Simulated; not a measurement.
## Photoemission of amorphous P2O5

How wide do site differences make the core lines of amorphous P2O5?

Main program and level: unnamed code; DFT, PBEsol, plane-wave PAW, default files, scalar-relativistic.

## (1) The starting structure

The cell holds 42 atoms: 12 P and 30 O. Cell: a = 8.504 Å, b = 8.504 Å, c = 8.504 Å, α = 90.0°, β = 90.0°, γ = 90.0°. How the cell was made: glass; density 2.3 g/cm³; hottest run set to 2200 K; random start, relaxed, three short dynamics runs, relaxed.

## (2) Relaxation

Random starting positions are first pushed apart, with loose settings.

Input file input.yaml:

```yaml
crystal:
  lattice:
    - [8.503513305, 0.0, 0.0]
    - [0.0, 8.503513305, 0.0]
    - [0.0, 0.0, 8.503513305]
  atoms:
    - { symbol: P, position: [0.5381643515, 0.3432708698, 0.3690672398] }
    - { symbol: P, position: [0.3744967656, 0.9874449902, 0.6327562726] }
    - { symbol: P, position: [0.6743239305, 0.3299634554, 0.6799176612] }
    - { symbol: P, position: [0.1229723749, 0.051729232, 0.8501913468] }
    - { symbol: P, position: [0.7852109593, 0.048083487, 0.2074392662] }
    - { symbol: P, position: [0.1222823988, 0.1863363187, 0.4972679127] }
    - { symbol: P, position: [0.7594665768, 0.5398572043, 0.1068800786] }
    - { symbol: P, position: [0.8869644908, 0.4541357016, 0.5392471125] }
    - { symbol: P, position: [0.9704891521, 0.2759831364, 0.8947901879] }
    - { symbol: P, position: [0.3618555214, 0.3120410174, 0.8812891944] }
    - { symbol: P, position: [0.692619621, 0.799769674, 0.9736249402] }
    - { symbol: P, position: [0.6312633535, 0.6540000793, 0.5922215684] }
    - { symbol: O, position: [0.2108286452, 0.449659109, 0.9875383909] }
    - { symbol: O, position: [0.9092304262, 0.7674444127, 0.5336816651] }
    - { symbol: O, position: [0.8688657706, 0.6308824662, 0.3975692661] }
    - { symbol: O, position: [0.5263196631, 0.19858352, 0.5728201413] }
    - { symbol: O, position: [0.3136245277, 0.7813993248, 0.8275204226] }
    - { symbol: O, position: [0.993796309, 0.8349731186, 0.059263361] }
    - { symbol: O, position: [0.4916721618, 0.4759116102, 0.5308136136] }
    - { symbol: O, position: [0.2629831049, 0.9573361407, 0.2082181025] }
    - { symbol: O, position: [0.0847437252, 0.7322297513, 0.8164061459] }
    - { symbol: O, position: [0.1997285362, 0.9537573482, 0.3997326718] }
    - { symbol: O, position: [0.1858680967, 0.300574467, 0.1128111036] }
    - { symbol: O, position: [0.1180704, 0.5764275422, 0.1735773013] }
    - { symbol: O, position: [0.9959721602, 0.5497892801, 0.8717219346] }
    - { symbol: O, position: [0.7075035419, 0.4485620671, 0.2596123833] }
    - { symbol: O, position: [0.8721044824, 0.8852744206, 0.7840334477] }
    - { symbol: O, position: [0.9472550512, 0.3537920127, 0.6903758925] }
    - { symbol: O, position: [0.5584815295, 0.7641263582, 0.2278907228] }
    - { symbol: O, position: [0.0119718435, 0.3846971665, 0.2381909236] }
    - { symbol: O, position: [0.7722750396, 0.3447910684, 0.923225913] }
    - { symbol: O, position: [0.6971293876, 0.5375460266, 0.896593835] }
    - { symbol: O, position: [0.5224987582, 0.620571431, 0.8968786779] }
    - { symbol: O, position: [0.9388792828, 0.0614003061, 0.5267372809] }
    - { symbol: O, position: [0.1992011714, 0.3973853029, 0.3008830242] }
    - { symbol: O, position: [0.3747756895, 0.0674622452, 0.3258795382] }
    - { symbol: O, position: [0.2561274072, 0.6568970399, 0.0934878328] }
    - { symbol: O, position: [0.7476926948, 0.2133255054, 0.2858076449] }
    - { symbol: O, position: [0.0875683671, 0.1637575019, 0.1653783401] }
    - { symbol: O, position: [0.1834717959, 0.7263611843, 0.4804130699] }
    - { symbol: O, position: [0.7291948068, 0.0508872216, 0.0426746985] }
    - { symbol: O, position: [0.4068181151, 0.1719382064, 0.1149877032] }
kpoints:
  mp_grid: { grid: [1, 1, 1] }
scf:
  occupations: { method: fermi_dirac, width: 0.1 }
  n_extra_bands: 27
hamiltonian:
  xc: pbesol
  pseudopotentials: { kind: paw }
output:
  forces: true
basis:
  ecutwfc: 320
relax:
  f_tol: 0.2
  max_steps: 25
```

Run with:

```console
$ dft run input.yaml --threads 8 --pin off --max-ram 40960MiB --backend cuda --events-out ev --progress --plain --runs-dir out
```

Numbers of over 12 decimals in the logs are rounded to 6 here.

The log of the run:

```text
Warning: basis.ecutwfc = 320 eV is below the records' recommended 420 eV, and the density's cutoff is lower with it unless basis.ecutrho_ratio is high enough to keep the records' density cutoff: compare with a run at a higher cutoff
The last accepted step is kept in <dir> (removed where the run ends without a failure and the disk answers)
scf.n_extra_bands = 27 over 120 filled bands (N_el = 240.0): the run solves 147 bands
Engine: dft, aarch64-unknown-linux-gnu
Pseudopotentials: kind: paw
Pseudopotential: P, paw, valence charge 5, recommended cutoff 420 eV (normal), P.paw
Pseudopotential: O, paw, valence charge 6, recommended cutoff 420 eV (normal), O.paw
Functional definition: PBEsol
  exchange = pbesol_x
  correlation = pbesol_c
[...]
Crystal: 42 atoms, lattice volume = 614.887 Å³
Basis set: ecut = 320 eV, 8025 PW (Γ), exchange–correlation on 100×100×100 points (8 copies of the dense FFT grid, shifted against one another)
Bands: 147, of which v1, the nominal top of the filled ones, is band 120 counted from 1 (119 counted from 0)
Symmetry: 1 space group operations
Space group: P1 (ITA 1), of the structure as read, at distance tolerance 8.5e-5 Å
k-points: 1
Non-local potential: P, projectors of the file, l = 0: 2, l = 1: 2, l = 2: 2
Non-local potential: O, projectors of the file, l = 0: 2, l = 1: 2, l = 2: 1
PAW form: soft (Blöchl's): semilocal exchange-correlation on the pseudo side does not see the compensation charge
PAW frozen core: P, regenerated for the run's functional, and the local potential with it (the file was generated under x = pbe(κ = 0.804, μ = 0.219515), c = pbe(β = 0.066725))
PAW frozen core: O, regenerated for the run's functional, and the local potential with it (the file was generated under x = pbe(κ = 0.804, μ = 0.219515), c = pbe(β = 0.066725))
PAW one-centre angular grid: P, 110 points (default); XC on 64 Gauss nodes
PAW one-centre angular grid: O, 110 points (default); XC on 64 Gauss nodes
Initial density: superposition of atomic densities (neutral atoms: chi_scale 0, normalization atom), corrected by the library's trained network
Initial wavefunctions: pseudopotential atomic-orbital guess
[...]
Functional: x = pbesol(κ = 0.804, μ = 0.123457), c = pbesol(β = 0.046)
SCF iter   1: F=—  HF=-25585.555670 eV  |F-HF|=—  |Δ(HF+E_count)|=         —  Δρ=3.07e-2  dr2=5.97e0  ethr=1.77e-3  ⟨swp⟩=7.0  Hψ=720  notcnv=0
preconditioner: auto → LDOS  [metal: Δε(μ)=0.114 eV  Ē_g=8.714 eV  σ=0.100 eV  W_gap=0.28  n_scr=122 (ndim 8)  ℏωp=23.2 eV  f_vac=0.083  D(μ)=32.36/eV (n_scr^D=304)  β→1.0]
SCF iter   2: F=—  HF=-25585.043638 eV  |F-HF|=—  |Δ(HF+E_count)|=   5.12e-1  Δρ=1.62e-2  dr2=1.30e0  ethr=1.77e-3  ⟨swp⟩=2.0  Hψ=275  notcnv=0
[...]
relax step   1: F+E_penalty+E_count = -25584.89936749 eV  Δ(F+E_penalty+E_count) = +0.000e0 eV  max|allowed force component| = 5.904e0 eV/Å  Δτ_max = 0.0000 Å  (8 SCF iters, dr2 threshold 1.00e-4 eV, accepted)
[...]
relax step   2: F+E_penalty+E_count = -25595.82395706 eV  Δ(F+E_penalty+E_count) = -1.092e1 eV  max|allowed force component| = 6.527e0 eV/Å  Δτ_max = 0.1950 Å  (8 SCF iters, dr2 threshold 1.00e-4 eV, accepted)
[...]
relax step   7: F+E_penalty+E_count = -25634.99974567 eV  Δ(F+E_penalty+E_count) = -4.809e0 eV  max|allowed force component| = 2.270e0 eV/Å  Δτ_max = 0.1949 Å  (12 SCF iters, dr2 threshold 1.00e-4 eV, accepted)
[...]
relax step  17: F+E_penalty+E_count = -25652.07582241 eV  Δ(F+E_penalty+E_count) = -8.125e-1 eV  max|allowed force component| = 1.447e0 eV/Å  Δτ_max = 0.1913 Å  (11 SCF iters, dr2 threshold 1.00e-4 eV, accepted)
[...]
relax step  25: F+E_penalty+E_count = -25656.08448050 eV  Δ(F+E_penalty+E_count) = -2.898e-1 eV  max|allowed force component| = 6.973e-1 eV/Å  Δτ_max = 0.1958 Å  (24 SCF iters, accepted)
Step failed. What follows is not a result of the run: it is the report of the last solve that finished, which converged after 24 SCF iterations.
Free energy (F): -25656.084480 eV
Harris-Foulkes:  -25656.084481 eV  (|F-HF|=3.55e-8)
Internal energy: -25655.782348 eV  (E = F + TS)
E sigma→0 (E₀):  -25655.933414 eV
Entropy (-TS):   -0.302132 eV (-7.194 meV/atom)
Fermi energy:    3.134035 eV
--- Per-component energies (eV) ---
  E_band       = -1428.964680
  E_kinetic    = 6139.193399
  E_local      = -16933.008327  (includes V_loc(G=0)·N_el)
  E_nonlocal   = 1795.799310
  E_hartree    = 6107.874527
  E_xc         = -2906.633827
  E_vxc        = -3516.111753  (∫ρ·V_xc dr)
  E_paw        = -11189.392965  (= ΣΔE_a)
  E_vpaw       = -1130.769548  (= ΣTr[D̂ρ^β])
  E_aug_tail   = 0.183498  (compensation charges beyond the density's cutoff)
  E_ewald      = -8671.409751
  E_core_change = 1.611790  (= ΣΔE_core)
  E_smearing   = -0.302132  (= −TS)
  E_closure    = 0.000000  (closes the sum)
  Σ components = -25656.084480   (vs F -25656.084480, Δ=0.00e0)
--- Forces (eV/Å), atoms counted from 1 ---
  atom   1  P      0.07669944     0.11343699    -0.05503148
  atom   2  P     -0.04674505     0.28903305    -0.25839514
  atom   3  P      0.06430401    -0.08537060    -0.14576611
  atom   4  P     -0.21229294    -0.14511749    -0.03031731
  atom   5  P     -0.07229383     0.12883774    -0.07949922
  atom   6  P     -0.12679168    -0.04604736    -0.11260230
  atom   7  P      0.03318475    -0.68987422    -0.64617042
  atom   8  P      0.30597387     0.13857893     0.11791861
[...]
atom  39  O      0.21432897    -0.00650943     0.25524045
  atom  40  O      0.07691182     0.00560631    -0.00893537
  atom  41  O     -0.00177340     0.10870554     0.06475799
  atom  42  O      0.06786410     0.08946552     0.22486559
  max |Σ_I F_I| component: 3.68e-4 eV/Å
End of that report.
this run last wrote the structure of step 25 to <dir>
Error: geometry relaxation did not converge after 25 steps: max|allowed force component| = 6.97e-1 eV/Å (threshold 2.0e-1). Raise `relax.max_steps` over both its present limit and 25, loosen `relax.f_tol`, or start from a geometry closer to equilibrium. Where this run's directory can be resumed (`checkpoint.write`), a resume goes on for up to `relax.max_steps` more
```

Run time: 9.4 s. Hardware: 1 × NVIDIA GB200 with 8 threads of Arm Neoverse V2, shared host; peak memory 1.1 GiB.

No converged result was reached; the numbers in the log don't describe the system.

The program's message: “Error: geometry relaxation did not converge after 25 steps: max|allowed force component| = 6.97e-1 eV/Å (threshold 2.0e-1). Raise `relax.max_steps` over both its present limit and 25, loosen `relax.f_ …”

(Continued in part 2 of 7.)

[Logs are printed without paths, hosts, clocks, repeated set-up lines and the standing remarks that a program may print on its own settings, such as how far it seeks lower states.]

[Hosts, paths, dates, database ids (printed as entryN), source tags and the programs' standing remarks are cut or masked in the printed files.]

[Maps of the electrostatic potential energy from the program leave out the sawtooth potential of an applied field or a dipole correction, so their vacuum need not be flat; work functions include it.]
